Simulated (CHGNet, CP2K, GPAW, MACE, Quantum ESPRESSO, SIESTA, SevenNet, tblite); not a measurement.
# SIESTA runs on graphene/1T-TiSe2 heterobilayer (65 atoms), part 2 of 2

How do the settings of SIESTA change the result for graphene/1T-TiSe2 heterobilayer (65 atoms)? A plane-wave run serves as the yardstick.

Program: SIESTA 5.4.2; the method stands at each step. Banners, paths, timers and routine set-up lines are dropped from the logs unmarked, and long logs keep their key lines alone; longer cuts are marked. The potentials were converted by us to PSML.

So far. Step 2 (PBE, DZP, shift 0.01 Ry, mesh 500 Ry): Forces lie 12 % from the reference's. Step 3 (PBE, DZP, shift 0.005 Ry, mesh 500 Ry): Against the first run (12 %), the force difference from the reference is 13 %.

**4. OptB88-vdW, PBE potentials, DZP, shift 0.01 Ry, mesh 500 Ry**

Method: Kohn-Sham DFT, optB88-vdW, PseudoDojo 0.4.1 norm-conserving pseudopotentials (converted to PSML), numerical atomic orbitals (DZP), diagonalisation.

Contents of input.fdf:

```
SystemLabel cell
NumberOfAtoms 65
NumberOfSpecies 3
%block ChemicalSpeciesLabel
  1 6 C
  2 22 Ti
  3 34 Se
%endblock ChemicalSpeciesLabel
LatticeConstant 1.0 Ang
%block LatticeVectors
  10.67140 0.00000 0.00000
  -5.33570 9.24170 0.00000
  0.00000 0.00000 18.46000
%endblock LatticeVectors
PAO.BasisSize DZP
PAO.EnergyShift 0.01 Ry
XC.Functional VDW
XC.Authors KBM
MeshCutoff 500 Ry
%block kgrid_Monkhorst_Pack
  1 0 0 0.0
  0 1 0 0.0
  0 0 1 0.0
%endblock kgrid_Monkhorst_Pack
SolutionMethod diagon
OccupationFunction FD
ElectronicTemperature 580 K
SCF.Mixer.Method Pulay
SCF.Mixer.Weight 0.05
SCF.Mixer.History 8
SCF.Mix Hamiltonian
MaxSCFIterations 300
SCF.DM.Tolerance 1e-04
SCF.H.Tolerance 1.0e-3 eV
WriteForces T
Write.HirshfeldPop T
Write.VoronoiPop T
Write.DM F
Write.H F
XML.Write F
AtomicCoordinatesFormat Fractional
%block AtomicCoordinatesAndAtomicSpecies
[... 65 atom lines left out: the same atoms as in the first run ...]
%endblock AtomicCoordinatesAndAtomicSpecies
```

Started as:

```bash
$ OMP_NUM_THREADS=1 mpirun -np 2 siesta < input.fdf > output.txt
```

What it wrote:

```text
Version         : 5.4.2
reinit: System Name:
reinit: System Label: cell
initatom: Reading input for the pseudopotentials and atomic orbitals ----------
Species number:   1 Atomic number:    6 Label: C
Species number:   2 Atomic number:   22 Label: Ti
Species number:   3 Atomic number:   34 Label: Se
Ground state valence configuration (from tables):   2s02  2p02  3d00  4f00
Ground state valence configuration (from tables):   4s02  4p00  3d02  4f00
Ground state valence configuration (from tables):   4s02  4p04  4d00  4f00
---- Processing specs for species: C
[... lines left out ...]
        iscf     Eharris(eV)        E_KS(eV)     FreeEng(eV)     dDmax    Ef(eV) dHmax(eV)
[... lines left out ...]
SCF Convergence by DM+H criterion
[... lines left out ...]
SCF cycle converged after 26 iterations
[... lines left out ...]
   Max    6.171250
[... lines left out ...]
   Max    6.171250    constrained
Stress tensor Voigt[x,y,z,yz,xz,xy] (kbar):      -49.80      -55.10       -3.29        1.08       -0.59       -0.97
[... lines left out ...]
siesta: FreeEng =    -80328.219262
[... lines left out ...]
siesta:         Fermi =      -4.818905
[... lines left out ...]
siesta:                Solid            Molecule  Units
siesta:           0.00024514          0.00024227  Ry/Bohr**3
siesta:           0.02250796          0.02224459  eV/Ang**3
siesta:          36.06172420         35.63976016  kBar
    Orbital volume contribution        =          31.703235 eV
    (Free)E + p_basis*V_orbitals       =      -80296.516027 eV
    (Free)Eharris+ p_basis*V_orbitals  =      -80296.516030 eV
siesta: Electric dipole (a.u.)  =   -0.000000   -0.000000   -0.444176
siesta: Electric dipole (Debye) =   -0.000000   -0.000000   -1.128983
Hirshfeld Atomic Populations:
Atom #   charge [q] valence [e]  Species
     1     0.000863    3.999137  C
     2    -0.004952    4.004952  C
     3     0.001722    3.998278  C
[...]
39     0.113766   11.886234  Ti
    40    -0.055568   16.055568  Se
    41    -0.057544   16.057544  Se
    42     0.108880   11.891120  Ti
    43    -0.050855   16.050855  Se
[...]
45     0.110368   11.889632  Ti
[...]
--------------------
 Total    -0.000027
Voronoi Atomic Populations:
Atom #   charge [q] valence [e]  Species
[...]
37    -0.009752    4.009752  C
    38     0.007101    3.992899  C
[...]
60     0.141425   11.858575  Ti
[...]
63     0.140193   11.859807  Ti
    64    -0.065438   16.065438  Se
    65    -0.072895   16.072895  Se
--------------------
 Total    -0.000027
```

Numbers from this run, and their distance from the reference:

* r.m.s. force component: 1.877 eV/Å
* r.m.s. difference of force components: 224.7 meV/Å
* longest difference of force vectors: 813.6 meV/Å
* force difference over r.m.s. force: 13.17 %
* slope of forces against the reference's: 1.096
* correlation of force components: 0.9967

Against the first run (12 %), the force difference from the reference is 13 %; the model has changed, so this is no error of the program alone.

**5. All runs compared**

Differences are against the plane-wave reference, forces as r.m.s. over components; share is that over the reference's r.m.s. force, slope the least-squares factor from reference forces to these. Total energies of different programs have different zeros and aren't compared.

```csv
run,"Δ force, r.m.s. (meV/Å)",share (%),slope,cores,CPU time,memory (GiB)
reference,-,-,-,4,28 min,3.6
"SIESTA PBE, DZP, shift 0.01 Ry, mesh 500 Ry",213,12.5,1.097,2,-,-
"SIESTA PBE, DZP, shift 0.005 Ry, mesh 500 Ry",229,13.4,1.101,2,-,-
"SIESTA optB88-vdW, PBE potentials, DZP, shift 0.01 Ry, mesh 500 Ry",225,13.2,1.096,2,-,-
```

CPU time is summed over cores on a shared host, where runs went side by side, so it is rough. Memory under MPI is the largest rank's times the ranks.

Mean charges by element (e), by run and scheme:

```csv
run,scheme,C,Ti,Se
"SIESTA PBE, DZP, shift 0.01 Ry, mesh 500 Ry",Hirshfeld,0.00,+0.10,-0.05
"SIESTA PBE, DZP, shift 0.005 Ry, mesh 500 Ry",Hirshfeld,0.00,+0.11,-0.05
"SIESTA optB88-vdW, PBE potentials, DZP, shift 0.01 Ry, mesh 500 Ry",Hirshfeld,0.00,+0.11,-0.06
```

**6. Results**

* nearest in forces: SIESTA PBE, DZP, shift 0.01 Ry, mesh 500 Ry, 12 %

What this shows: The PBE runs in local orbitals differ by 12 % (SIESTA PBE, DZP, shift 0.01 Ry, mesh 500 Ry) to 13 % (SIESTA PBE, DZP, shift 0.005 Ry, mesh 500 Ry); basis, grid and potentials can all enter. Rows with another functional or a dispersion term differ by 13 % (SIESTA optB88-vdW, PBE potentials, DZP, shift 0.01 Ry, mesh 500 Ry), which mixes the change of model with differences of basis and potentials, some of them made for another functional. SIESTA PBE, DZP, shift 0.005 Ry, mesh 500 Ry stiffens the forces by a factor of 1.10 while following their directions (correlation 0.997); the slopes of the 3 SIESTA runs lie between 1.10 and 1.10. The mean charges agree among these rows within 0.02 e. The potentials hold different valence shells: 368 electrons in the reference, 548 in SIESTA; this bears on differences. The reference's PBE has no dispersion term, which matters for the binding between molecules or layers. One k-point is far too coarse for the carbon or group-IV sheet, and it can put spurious forces of up to about 1 eV/Å on the sheet's atoms. The runs have no spin polarisation, so any moments at edges, vacancies or dangling bonds can't form. The electronic-structure runs sample only Γ, in a cell whose shortest periodic width is 9 Å, which is coarse for a cell with partly filled levels.

[Also dropped from logs without a mark: logging warnings of Python, and SIESTA's first energy breakdown and zero terms.]

[Logs are printed without paths, hosts, clocks, repeated set-up lines and the standing remarks that a program may print on its own settings, such as how far it seeks lower states.]

[Hosts, paths, dates, database ids (printed as entryN), source tags and the programs' standing remarks are cut or masked in the printed files.]

[This study's Quantum ESPRESSO runs used version 7.5.]
